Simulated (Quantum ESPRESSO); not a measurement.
# GaAs: band edges, effective masses and transport, part 2 of 6

Aim: where do the bands of GaAs have their extrema, how heavy are electrons and holes, and what Seebeck coefficient follows?

Quantum ESPRESSO 7.5; DFT PBEsol, scalar-relativistic, plane waves, GBRV ultrasoft pseudopotentials.

So far, gap on the ground-state mesh (eV): step 2 (a first look on a coarse mesh) 0.450.

## (3) Relaxation

Band edges move by tens of meV for each per cent of volume, so cell and ions are relaxed before anything is read from the bands.

Input file relax.in:

```
 &control
    calculation='vc-relax',
    prefix='x',
    outdir='./tmp',
    pseudo_dir='./pseudo',
    tprnfor=.true.,
    tstress=.true.,
    forc_conv_thr=2.0d-05,
    etot_conv_thr=1.0d-07,
    nstep=40,
 /
 &system
    ibrav=0,
    nat=2,
    ntyp=2,
    ecutwfc=45.0,
    ecutrho=270.0,
    occupations='fixed',
    nbnd=14,
 /
 &electrons
    conv_thr=1.0d-11,
    mixing_beta=0.7,
    electron_maxstep=100,
 /
 &ions
 /
 &cell
    press_conv_thr=0.1,
 /
ATOMIC_SPECIES
 Ga     69.7230  Ga.upf
 As     74.9216  As.upf
CELL_PARAMETERS angstrom
     0.000000000    2.826500000    2.826500000
     2.826500000    0.000000000    2.826500000
     2.826500000    2.826500000    0.000000000
ATOMIC_POSITIONS crystal
 Ga     0.000000000   0.000000000   0.000000000
 As     0.250000000   0.250000000   0.250000000
K_POINTS automatic
 10 10 10 0 0 0
```

Run with:

```
> OMP_NUM_THREADS=1 mpirun -n 8 pw.x -nk 8 -in relax.in > relax.out
```

The program printed:

```text
[banner, memory and clock lines left out]
Program PWSCF v.7.5

     Message from routine setup:
     using ibrav=0 with symmetry is DISCOURAGED, use correct ibrav instead

     G-vector sticks info

     bravais-lattice index     =            0
     lattice parameter (alat)  =       7.5538  a.u.
     unit-cell volume          =     304.7709 (a.u.)^3
     number of atoms/cell      =            2
     number of atomic types    =            2
     number of electrons       =        24.00
     number of Kohn-Sham states=           14
     kinetic-energy cutoff     =      45.0000  Ry
     charge density cutoff     =     270.0000  Ry
     scf convergence threshold =      1.0E-11
     mixing beta               =       0.7000
     number of iterations used =            8  plain     mixing
     energy convergence thresh.=      1.0E-07
     force convergence thresh. =      2.0E-05
     press convergence thresh. =      1.0E-01
     Exchange-correlation= SLA  PW   PSX  PSC
                           (   1   4  10   8   0   0   0)
     nstep                     =           40

     celldm(1)=   7.553754  celldm(2)=   0.000000  celldm(3)=   0.000000
     celldm(4)=   0.000000  celldm(5)=   0.000000  celldm(6)=   0.000000

     crystal axes: (cart. coord. in units of alat)
               a(1) = (   0.000000   0.707107   0.707107 )
               a(2) = (   0.707107   0.000000   0.707107 )
               a(3) = (   0.707107   0.707107   0.000000 )

     reciprocal axes: (cart. coord. in units 2 pi/alat)
               b(1) = ( -0.707107  0.707107  0.707107 )
               b(2) = (  0.707107 -0.707107  0.707107 )
               b(3) = (  0.707107  0.707107 -0.707107 )

     PseudoPot. # 1 for Ga read from file:
     ./pseudo/Ga.upf
     Pseudo is Ultrasoft + core correction, Zval = 19.0
     Using radial grid of  871 points,  6 beta functions with:
                l(1) =   0
                l(2) =   0
                l(3) =   1
                l(4) =   1
                l(5) =   2
                l(6) =   2
     Q(r) pseudized with  8 coefficients,  rinner =    1.250   1.250   1.250
                                                       1.250   1.250

     PseudoPot. # 2 for As read from file:
     ./pseudo/As.upf
     Pseudo is Ultrasoft + core correction, Zval =  5.0
     Using radial grid of  875 points,  6 beta functions with:
                l(1) =   0
                l(2) =   0
                l(3) =   1
                l(4) =   1
                l(5) =   2
                l(6) =   2
     Q(r) pseudized with  8 coefficients,  rinner =    1.300   1.300   1.300
                                                       1.300   1.300

     atomic species   valence    mass     pseudopotential
     Ga               19.00    69.72300     Ga( 1.00)
     As                5.00    74.92160     As( 1.00)

     24 Sym. Ops. (no inversion) found

   Cartesian axes

     site n.     atom                  positions (alat units)
         1        Ga     tau(   1) = (   0.0000000   0.0000000   0.0000000  )
         2        As     tau(   2) = (   0.3535534   0.3535534   0.3535534  )

     number of k points=    47
                       cart. coord. in units 2pi/alat
        k(    1) = (   0.0000000   0.0000000   0.0000000), wk =   0.0020000
        k(    2) = (   0.0707107   0.0707107  -0.0707107), wk =   0.0160000
        k(    3) = (   0.1414214   0.1414214  -0.1414214), wk =   0.0160000
        k(    4) = (   0.2121320   0.2121320  -0.2121320), wk =   0.0160000
        k(    5) = (   0.2828427   0.2828427  -0.2828427), wk =   0.0160000
        k(    6) = (  -0.3535534  -0.3535534   0.3535534), wk =   0.0080000
        k(    7) = (   0.1414214  -0.0000000   0.0000000), wk =   0.0120000
        k(    8) = (   0.2121320   0.0707107  -0.0707107), wk =   0.0480000
        k(    9) = (   0.2828427   0.1414214  -0.1414214), wk =   0.0480000
        k(   10) = (   0.3535534   0.2121320  -0.2121320), wk =   0.0480000
        k(   11) = (  -0.2828427  -0.4242641   0.4242641), wk =   0.0480000
        k(   12) = (  -0.2121320  -0.3535534   0.3535534), wk =   0.0480000
        k(   13) = (  -0.1414214  -0.2828427   0.2828427), wk =   0.0480000
        k(   14) = (  -0.0707107  -0.2121320   0.2121320), wk =   0.0480000
        k(   15) = (   0.0000000  -0.1414214   0.1414214), wk =   0.0240000
        k(   16) = (   0.2828427  -0.0000000   0.0000000), wk =   0.0120000
[...]
Dense  grid:    22995 G-vectors     FFT dimensions: (  40,  40,  40)

     Smooth grid:    12387 G-vectors     FFT dimensions: (  36,  36,  36)

     Initial potential from superposition of free atoms

     starting charge      22.9998, renormalised to      24.0000
     Starting wfcs are   16 randomized atomic wfcs

     per-process dynamical memory:    31.1 Mb

     Self-consistent Calculation

     iteration #  1     ecut=    45.00 Ry     beta= 0.70
     Davidson diagonalization with overlap
     ethr =  1.00E-02,  avg # of iterations =  3.1

     total energy              =    -450.67387026 Ry
     estimated scf accuracy    <       6.64587418 Ry

     iteration #  2     ecut=    45.00 Ry     beta= 0.70
     Davidson diagonalization with overlap
     ethr =  1.00E-02,  avg # of iterations =  3.0

     total energy              =    -454.29793371 Ry
     estimated scf accuracy    <       6.51554028 Ry

     iteration #  3     ecut=    45.00 Ry     beta= 0.70
     Davidson diagonalization with overlap
     ethr =  1.00E-02,  avg # of iterations =  2.2

     total energy              =    -455.02836941 Ry
     estimated scf accuracy    <       0.41407242 Ry

     iteration #  4     ecut=    45.00 Ry     beta= 0.70
     Davidson diagonalization with overlap
     ethr =  1.73E-03,  avg # of iterations =  2.1

     total energy              =    -455.00063562 Ry
     estimated scf accuracy    <       0.10539358 Ry

     iteration #  5     ecut=    45.00 Ry     beta= 0.70
     Davidson diagonalization with overlap
     ethr =  4.39E-04,  avg # of iterations =  2.0

     total energy              =    -455.02035239 Ry
     estimated scf accuracy    <       0.00175407 Ry

     iteration #  6     ecut=    45.00 Ry     beta= 0.70
     Davidson diagonalization with overlap
     ethr =  7.31E-06,  avg # of iterations =  5.6

     total energy              =    -455.02130408 Ry
     estimated scf accuracy    <       0.00012077 Ry

     iteration #  7     ecut=    45.00 Ry     beta= 0.70
     Davidson diagonalization with overlap
     ethr =  5.03E-07,  avg # of iterations =  3.7

     total energy              =    -455.02132070 Ry
     estimated scf accuracy    <       0.00008336 Ry

[...]
24 Sym. Ops. (no inversion) found

   Cartesian axes

     site n.     atom                  positions (alat units)
         1        Ga     tau(   1) = (   0.0000000  -0.0000000   0.0000000  )
         2        As     tau(   2) = (   0.3537394   0.3537394   0.3537394  )

     number of k points=    47
                       cart. coord. in units 2pi/alat
[...]
k(   40) = (   0.0000000  -0.2826940   0.4240410), wk =   0.0480000
        k(   41) = (  -0.1413470  -0.5653879   0.7067349), wk =   0.0480000
        k(   42) = (  -0.0706735  -0.4947145   0.6360614), wk =   0.0960000
        k(   43) = (   0.0000000  -0.4240410   0.5653879), wk =   0.0480000
        k(   44) = (  -0.7067349   0.1413470   0.0000000), wk =   0.0240000
        k(   45) = (  -0.1413470  -0.4240410   0.7067349), wk =   0.0480000
        k(   46) = (  -0.0706735  -0.3533675   0.6360614), wk =   0.0480000
        k(   47) = (  -0.7067349   0.2826940  -0.0000000), wk =   0.0240000

     Dense  grid:    22995 G-vectors     FFT dimensions: (  40,  40,  40)

     Smooth grid:    12387 G-vectors     FFT dimensions: (  36,  36,  36)

     Initial potential from superposition of free atoms

     starting charge      22.9998, renormalised to      24.0000
     Starting wfcs are   16 randomized atomic wfcs

     per-process dynamical memory:    34.8 Mb

     Self-consistent Calculation

[...]
c_bands:  1 eigenvalues not converged
     c_bands:  1 eigenvalues not converged
[...]
total energy              =    -455.02135321 Ry
[...]
iteration # 13     ecut=    45.00 Ry     beta= 0.70
     Davidson diagonalization with overlap
     ethr =  5.48E-10,  avg # of iterations =  2.0

     total energy              =    -455.02135324 Ry
     estimated scf accuracy    <          1.4E-10 Ry

     iteration # 14     ecut=    45.00 Ry     beta= 0.70
     Davidson diagonalization with overlap
     ethr =  5.98E-13,  avg # of iterations =  6.3

     total energy              =    -455.02135324 Ry
     estimated scf accuracy    <          1.5E-09 Ry

     iteration # 15     ecut=    45.00 Ry     beta= 0.70
     Davidson diagonalization with overlap
     ethr =  5.98E-13,  avg # of iterations =  2.0

     total energy              =    -455.02135324 Ry
     estimated scf accuracy    <          5.2E-10 Ry

     iteration # 16     ecut=    45.00 Ry     beta= 0.70
     Davidson diagonalization with overlap
     ethr =  5.98E-13,  avg # of iterations =  2.5

     total energy              =    -455.02135324 Ry
     estimated scf accuracy    <          1.1E-11 Ry

     iteration # 17     ecut=    45.00 Ry     beta= 0.70
     Davidson diagonalization with overlap
     ethr =  1.00E-13,  avg # of iterations =  1.1

     total energy              =    -455.02135324 Ry
     estimated scf accuracy    <          3.4E-12 Ry

     iteration # 18     ecut=    45.00 Ry     beta= 0.70
     Davidson diagonalization with overlap
     ethr =  1.00E-13,  avg # of iterations =  1.0

     total energy              =    -455.02135324 Ry
     estimated scf accuracy    <          3.9E-13 Ry

     iteration # 19     ecut=    45.00 Ry     beta= 0.70
     Davidson diagonalization with overlap
     ethr =  1.00E-13,  avg # of iterations =  1.0

     total energy              =    -455.02135324 Ry
     estimated scf accuracy    <          1.1E-13 Ry

     iteration # 20     ecut=    45.00 Ry     beta= 0.70
     Davidson diagonalization with overlap
     ethr =  1.00E-13,  avg # of iterations =  1.0

     End of self-consistent calculation

          k = 0.0000 0.0000 0.0000 (  1471 PWs)   bands (ev):

[...]
k = 0.1413-0.0000 0.0000 (  1523 PWs)   bands (ev):

[...]
k = 0.2120 0.0707-0.0707 (  1541 PWs)   bands (ev):

[...]
k = 0.2827 0.1413-0.1413 (  1553 PWs)   bands (ev):

[...]
k = 0.3534 0.2120-0.2120 (  1559 PWs)   bands (ev):

[...]
k = 0.0000-0.1413 0.1413 (  1538 PWs)   bands (ev):

[...]
k = 0.2827-0.0000 0.0000 (  1535 PWs)   bands (ev):

[...]
k = 0.3534 0.0707-0.0707 (  1551 PWs)   bands (ev):

[...]
k = 0.4240 0.1413-0.1413 (  1567 PWs)   bands (ev):

[...]
k = 0.0000-0.2827 0.2827 (  1554 PWs)   bands (ev):

[...]
k = 0.4240-0.0000 0.0000 (  1572 PWs)   bands (ev):

[...]
k = 0.4947 0.0707-0.0707 (  1565 PWs)   bands (ev):

[...]
k = 0.5654-0.0000 0.0000 (  1584 PWs)   bands (ev):

[...]
k = 0.2827 0.1413 0.0000 (  1549 PWs)   bands (ev):

[...]
k = 0.3534 0.2120-0.0707 (  1555 PWs)   bands (ev):

[...]
k =-0.2120-0.3534 0.4947 (  1548 PWs)   bands (ev):

[...]
k = 0.4240 0.1413-0.0000 (  1561 PWs)   bands (ev):

[...]
k =-0.2120-0.4947 0.6361 (  1562 PWs)   bands (ev):

[...]
k =-0.1413-0.4240 0.5654 (  1552 PWs)   bands (ev):

[...]
k =-0.0707-0.3534 0.4947 (  1554 PWs)   bands (ev):

[...]
k = 0.0000-0.2827 0.4240 (  1556 PWs)   bands (ev):

   -86.9834 -86.9834 -86.9832  -7.6781  -7.5715  -7.5656  -7.5216  -7.5112
[...]
k =-0.1413-0.5654 0.7067 (  1558 PWs)   bands (ev):

   -86.9835 -86.9834 -86.9832  -7.6980  -7.5562  -7.5524  -7.5341  -7.5048
[...]
k =-0.0707-0.4947 0.6361 (  1566 PWs)   bands (ev):

   -86.9836 -86.9835 -86.9833  -7.6991  -7.5592  -7.5511  -7.5307  -7.5070
[...]
k = 0.0000-0.4240 0.5654 (  1564 PWs)   bands (ev):

   -86.9836 -86.9835 -86.9832  -7.6945  -7.5644  -7.5536  -7.5256  -7.5106
    -3.1680   0.5689   3.2086   4.6711   9.8461  12.5162

          k =-0.7067 0.1413 0.0000 (  1564 PWs)   bands (ev):

   -86.9836 -86.9834 -86.9833  -7.7056  -7.5516  -7.5483  -7.5359  -7.5040
    -3.0710   0.3559   4.1105   4.1756   9.2335   9.4626

          k =-0.1413-0.4240 0.7067 (  1562 PWs)   bands (ev):

   -86.9836 -86.9835 -86.9832  -7.6927  -7.5654  -7.5541  -7.5263  -7.5096
    -3.3129   0.7447   3.5197   4.4596  10.9660  11.2782

          k =-0.0707-0.3534 0.6361 (  1566 PWs)   bands (ev):

   -86.9836 -86.9836 -86.9832  -7.6946  -7.5655  -7.5522  -7.5253  -7.5110
    -3.1329   0.5568   3.3757   4.2347  11.1217  11.7185

          k =-0.7067 0.2827-0.0000 (  1572 PWs)   bands (ev):

   -86.9837 -86.9836 -86.9833  -7.6981  -7.5623  -7.5501  -7.5280  -7.5093
    -3.0376   0.4643   3.6471   3.8179  10.9711  11.1322

     highest occupied, lowest unoccupied level (ev):     7.1401    7.5820

!    total energy              =    -455.02135324 Ry
     estimated scf accuracy    <          2.7E-16 Ry

     The total energy is the sum of the following terms:
     one-electron contribution =    -407.22903566 Ry
     hartree contribution      =     211.35052314 Ry
     xc contribution           =     -79.30741734 Ry
     ewald contribution        =    -179.83542338 Ry

     convergence has been achieved in  20 iterations

     Forces acting on atoms (cartesian axes, Ry/au):

     atom    1 type  1   force =     0.00000000    0.00000000   -0.00000000
     atom    2 type  2   force =     0.00000000    0.00000000    0.00000000

     Total force =     0.000000     Total SCF correction =     0.000000

     Computing stress (Cartesian axis) and pressure

          total   stress  (Ry/bohr**3)                   (kbar)     P=        0.03
   0.00000017   0.00000000   0.00000000            0.03        0.00        0.00
   0.00000000   0.00000017  -0.00000000            0.00        0.03       -0.00
   0.00000000  -0.00000000   0.00000017            0.00       -0.00        0.03

     XML data file, charge density, pseudopotentials, collected wavefunctions
```

It took 18 s on 8 MPI ranks of Arm Neoverse V2, shared host; peak memory 0.08 GiB.

Little changed from the start: no atom moved by 0.005 Å and no cell edge by 0.1 %.

Numbers from this step:

| Property | Result |
| --- | --- |
| free energy | -6190.8809 eV |
| energy per atom | -3095.4404 eV |
| volume per atom | 22.62 Å³ |
| pressure | 0.003000 GPa |
| gap on the ground-state mesh | 0.4419 eV |

(Continued in part 3 of 6.)

[Launcher and loader lines and one remark on files are left out of these logs.]

[Logs are printed without paths, hosts, clocks, repeated set-up lines and the standing remarks that a program may print on its own settings, such as how far it seeks lower states.]

[Hosts, paths, dates, database ids (printed as entryN), source tags and the programs' standing remarks are cut or masked in the printed files.]
